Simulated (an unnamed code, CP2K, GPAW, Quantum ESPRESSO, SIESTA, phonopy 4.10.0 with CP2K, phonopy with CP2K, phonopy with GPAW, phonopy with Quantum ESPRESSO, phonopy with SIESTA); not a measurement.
# TaBi (Pm-3m): zone-centre modes from displaced atoms, part 2 of 2

Aim: the zone-centre modes of TaBi (Pm-3m) from the forces on displaced atoms, in more than one program.

Quantum ESPRESSO 7.5; DFT LDA, scalar-relativistic, plane waves, JTH PAW pseudopotentials (first level; the others are named where they enter).

So far, highest optical zone-centre mode (no LO-TO term) (cm⁻¹): step 5 (from forces to phonons, Quantum ESPRESSO LDA (own cell)) 137; step 8 (from forces to phonons, GPAW LDA (own cell)) 136; step 12 (force constants by phonopy, SIESTA LDA TZP (own cell)) 138.

The structure was built from a prototype and need not be the compound's stable phase.

## (14) Forces on displaced atoms, CP2K LDA DZVP-MOLOPT-SR-GTH

Gaussian orbitals (DZVP-MOLOPT-SR-GTH) carry the states and a plane-wave grid the density; both limit the forces.

This step: DFT LDA, Gaussian and plane waves, DZVP-MOLOPT-SR-GTH basis, GTH pseudopotentials (CP2K 2026.2).

forces.py

```python
import os
import numpy as np
from ase.io import read, write
from ase.units import Rydberg
from ase.calculators.cp2k import CP2K
from glob import glob

INP = '''&FORCE_EVAL
 &DFT
  &XC
   &XC_FUNCTIONAL PADE
   &END
  &END
  &MGRID
   REL_CUTOFF 60
  &END
  &QS
   EPS_DEFAULT 1E-12
  &END
  &KPOINTS
   SCHEME MONKHORST-PACK 12 12 12
   GAMMA_CENTERED T
  &END
  &SCF
   EPS_SCF 2E-8
   SCF_GUESS ATOMIC
   ADDED_MOS 8
   &DIAGONALIZATION
   &END
   &MIXING
    METHOD BROYDEN_MIXING
    ALPHA 0.2
    NBUFFER 10
   &END
   &SMEAR
    METHOD FERMI_DIRAC
    ELECTRONIC_TEMPERATURE 1160
   &END
  &END
 &END
&END'''

def calculator(label):
    return CP2K(command='mpirun -n 4 cp2k.psmp -s', label=label, xc=None, basis_set='DZVP-MOLOPT-SR-GTH', basis_set_file='BASIS_MOLOPT',
                potential_file='GTH_POTENTIALS', pseudo_potential='GTH-PADE', cutoff=800 * Rydberg, max_scf=200,
                stress_tensor=False, print_level='MEDIUM', inp=INP)

forces = []
for name in sorted(glob('POSCAR-*')):
    atoms = read(name, format='vasp')
    atoms.calc = calculator(name.replace('POSCAR', 'disp'))
    forces.append(atoms.get_forces())
    print(name, 'energy', round(atoms.get_potential_energy(), 6), 'eV  largest force', round(float(abs(forces[-1]).max()), 5), 'eV/A', flush=True)
    atoms.calc.close()
np.save('forces.npy', np.array(forces))
```

POSCAR

```
Bi Ta
 1.0000000000000000
     3.4385707999999995    0.0000000000000000    0.0000000000000000
     0.0000000000000000    3.4385707999999995    0.0000000000000000
     0.0000000000000000    0.0000000000000000    3.4385707999999995
 Bi  Ta 
   1   1
Direct
  0.0000000000000000  0.0000000000000000  0.0000000000000000
  0.5000000000000000  0.5000000000000000  0.5000000000000000
```

displace.py

```python
import phonopy
from phonopy.interface.calculator import read_crystal_structure, write_supercells_with_displacements

cell, info = read_crystal_structure('POSCAR', interface_mode='vasp')
ph = phonopy.Phonopy(cell, supercell_matrix=[1, 1, 1], primitive_matrix='P')
ph.generate_displacements(distance=0.02)
write_supercells_with_displacements('vasp', ph.supercell, ph.supercells_with_displacements)
ph.save('phonopy_disp.yaml')
print(len(ph.supercells_with_displacements), 'displaced supercells of', len(ph.supercell), 'atoms')
```

Command:

```sh
$ python displace.py
$ python forces.py
```

Worked out from the results:

| Property | Result |
| --- | --- |
| net force left over, by displaced cell | 0, 0 eV/Å |

The largest force component is 0.13 eV/Å.

## (15) From forces to phonons, CP2K LDA DZVP-MOLOPT-SR-GTH

phonons.py

```python
import numpy as np
import phonopy

ph = phonopy.load('phonopy_disp.yaml', produce_fc=False, is_nac=False)
f = np.load('forces.npy')
ph.forces = f - f.mean(axis=1, keepdims=True)
ph.produce_force_constants()
ph.symmetrize_force_constants()
ph.run_qpoints([[0, 0, 0]])
print('THz', np.round(ph.qpoints.frequencies[0], 3))
ph.set_irreps([0, 0, 0], degeneracy_tolerance=0.05)
ph.show_irreps()
```

Command:

```sh
$ python phonons.py
```

Worked out from the results:

* highest optical zone-centre mode (no LO-TO term): 134.5 cm⁻¹
* lowest optical zone-centre mode: 134.5 cm⁻¹

No LO-TO term; unit eigenvectors of the mass-weighted matrix. Modes at Γ, with each element's share of the kinetic energy:

| mode | frequency (cm⁻¹) | symmetry | Bi % | Ta % |
| --- | --- | --- | --- | --- |
| 1 | 0.0 | T1u | 54 | 46 |
| 2 | 0.0 | T1u | 54 | 46 |
| 3 | 0.0 | T1u | 54 | 46 |
| 4 | 134.5 | T1u | 46 | 54 |
| 5 | 134.5 | T1u | 46 | 54 |
| 6 | 134.5 | T1u | 46 | 54 |

The highest optical mode goes from 137.3 cm⁻¹ in the first level to 134.5 cm⁻¹ in the same cell.

## (16) The two compared: Quantum ESPRESSO LDA JTH PAW 40 (own cell) and CP2K LDA DZVP-MOLOPT-SR-GTH 800

Numbers from this step:

| Item | Value |
| --- | --- |
| root-mean-square difference | 2.81 cm⁻¹ |
| largest difference | 2.81 cm⁻¹ |

Mode numbers are those of the first run; the acoustic modes at Γ are left out. Frequencies side by side, by row:

| q (reciprocal lattice) | mode | Quantum ESPRESSO LDA JTH PAW 40 (own cell) (cm⁻¹) | CP2K LDA DZVP-MOLOPT-SR-GTH 800 (cm⁻¹) |
| --- | --- | --- | --- |
| 0 0 0 | 4 | 137.3 | 134.5 |
| 0 0 0 | 5 | 137.3 | 134.5 |
| 0 0 0 | 6 | 137.3 | 134.5 |

The largest difference on the solved modes is 2.8 cm⁻¹, 2.0 % of the first level's highest frequency.

## (17) All levels side by side

Results are set side by side.

Optical modes at the zone centre, no LO-TO term. Levels:

| level | volume (Å³/atom) | highest (cm⁻¹) | median (cm⁻¹) | lowest optical (cm⁻¹) | imaginary modes |
| --- | --- | --- | --- | --- | --- |
| Quantum ESPRESSO LDA JTH PAW 40 (own cell) | 20.33 | 137.3 | 137.3 | 137.3 | 0 |
| GPAW LDA 600 (own cell) | 20.33 | 135.8 | 135.8 | 135.8 | 0 |
| SIESTA LDA TZP (own cell) | 20.62 | 137.9 | 137.9 | 137.9 | 0 |
| CP2K LDA DZVP-MOLOPT-SR-GTH 800 | 20.33 | 134.5 | 134.5 | 134.5 | 0 |

The highest mode spans 134.5 to 137.9 cm⁻¹ over the rows.

## (18) Outcome

```yaml
space_group_after_relaxation: Pm-3m
highest_and_lowest_optical_mode_quantum_espresso_lda_jth_paw_40_own_cell: 137 and 137 cm⁻¹
highest_and_lowest_optical_mode_gpaw_lda_600_own_cell: 136 and 136 cm⁻¹
highest_and_lowest_optical_mode_siesta_lda_tzp_own_cell: 138 and 138 cm⁻¹
highest_and_lowest_optical_mode_cp2k_lda_dzvp_molopt_sr_gth_800: 134 and 134 cm⁻¹
highest_optical_zone_centre_mode_no_lo_to_term_first_level: 137.3 cm⁻¹
```

In words: With Quantum ESPRESSO LDA the optical modes of TaBi at the zone centre lie at 137 cm⁻¹, so it is stable at Γ. In the first level's cell, CP2K LDA DZVP-MOLOPT-SR-GTH 800 misses Quantum ESPRESSO LDA JTH PAW 40 by 2.0 % of its highest frequency (root mean square). Each in its own relaxed cell, SIESTA LDA TZP misses Quantum ESPRESSO LDA JTH PAW 40 by 0.44 %, and GPAW LDA 600, the farthest, misses it by 1.0 % of its highest frequency (root mean square). Of the further levels GPAW LDA 600 (own cell) and CP2K LDA DZVP-MOLOPT-SR-GTH 800 stand closest, 1.0 % apart by the same measure. Where modes are paired by rank, a crossing of modes can hide larger changes than these shares show. No row of the table has an imaginary mode at the zone centre; other wavevectors were not solved. These are harmonic frequencies at zero temperature: anharmonic shifts and linewidths and thermal expansion are left out. Spin-orbit coupling is left out, which can matter for the heavy elements here. In a metal the frequencies hang on the k mesh and the smearing, most of all near Kohn anomalies. The unnamed code's run uses PAW files made for PBE under another functional. The structure is a hypothetical one, built on a prototype. The electrons are smeared by 0.0999611 and 0.1 eV in the forces, which acts like an electron temperature; in a metal or semimetal, modes can move by several per cent with it and with the k mesh.

[Host names and launcher messages were left out of these logs when they were recorded.]

[Logs are printed without paths, hosts, clocks, repeated set-up lines and the standing remarks that a program may print on its own settings, such as how far it seeks lower states.]

[Hosts, paths, dates, database ids (printed as entryN), source tags and the programs' standing remarks are cut or masked in the printed files.]
